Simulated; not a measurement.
Records of electronic-structure calculations.

## The 1T-PbO2 bilayer (AA) under a gate

The cell holds 6 atoms: 4 O and 2 Pb. Its edges and angles: a = 3.401 Å, b = 3.401 Å, c = 43.969 Å, α = 90.0°, β = 90.0°, γ = 120.0°. Regions: layer 1: 1T-PbO2, 3 atoms (2 O and 1 Pb); layer 2: 1T-PbO2, 3 atoms (2 O and 1 Pb). Vacuum lies along c.

```xyz
6
Lattice="3.4011 0.0000 0.0000 -1.7005 2.9454 0.0000 0.0000 0.0000 43.9687" Properties=species:S:1:pos:R:3
O     1.7005    0.9818   18.6500
Pb    0.0000    0.0000   19.7154
O     0.0000    1.9636   20.7773
O     1.7005    0.9818   23.1913
Pb    0.0000    0.0000   24.2533
O     0.0000    1.9636   25.3187
```

```yaml
method: plane-wave DFT, PBE-D3(BJ), built-in PAW (and 1 further level or step)
program: unnamed code
settings_of_one_run: cutoff 420 eV, 60×60×1 k-mesh, Fermi-Dirac occupations, smearing width 0.02585 eV, 2 layers, stack 1T-PbO2 bilayer (AA), gates one, above, added electrons 0, PAW set soft 2, distance from the layer to a gate 4.5 Å
cost: 13 runs, 41 min in all on 4 threads of Arm Neoverse V1, shared host (the runs of this entry)
notes: The program’s warnings: xc potential rough in thin density. Spin-orbit coupling is left out, which matters for the bands of elements this heavy.
gap_with_uncharged_gates: 0.921 eV
gate_voltage_at_6x1e13_holes_per_cm2: -4.82 V
gate_voltage_at_11x1e13_electrons_per_cm2: +8.76 V
total_capacitance_near_9x1e13_electrons_per_cm2: 2.20 µF/cm²
```

Putting 11×10¹³ electrons per cm² on the layer takes +8.76 V on the gate; how far the Fermi level moves against the bands is taken for single layers without spin and with an even electron count alone. Between the first holes and the first electrons the voltage runs over 3.12 V: the drop across the plates for that charge, plus the way of the Fermi level through the region of the 0.92 eV gap. The zero of the voltage lies where the smearing puts the uncharged Fermi level.

[Logs are printed without paths, hosts, clocks, repeated set-up lines and the standing remarks that a program may print on its own settings, such as how far it seeks lower states.]

[Hosts, paths, dates, database ids (printed as entryN), source tags and the programs' standing remarks are cut or masked in the printed files.]

[Maps of the electrostatic potential energy from the program leave out the sawtooth potential of an applied field or a dipole correction, so their vacuum need not be flat; planar profiles and work functions include it.]
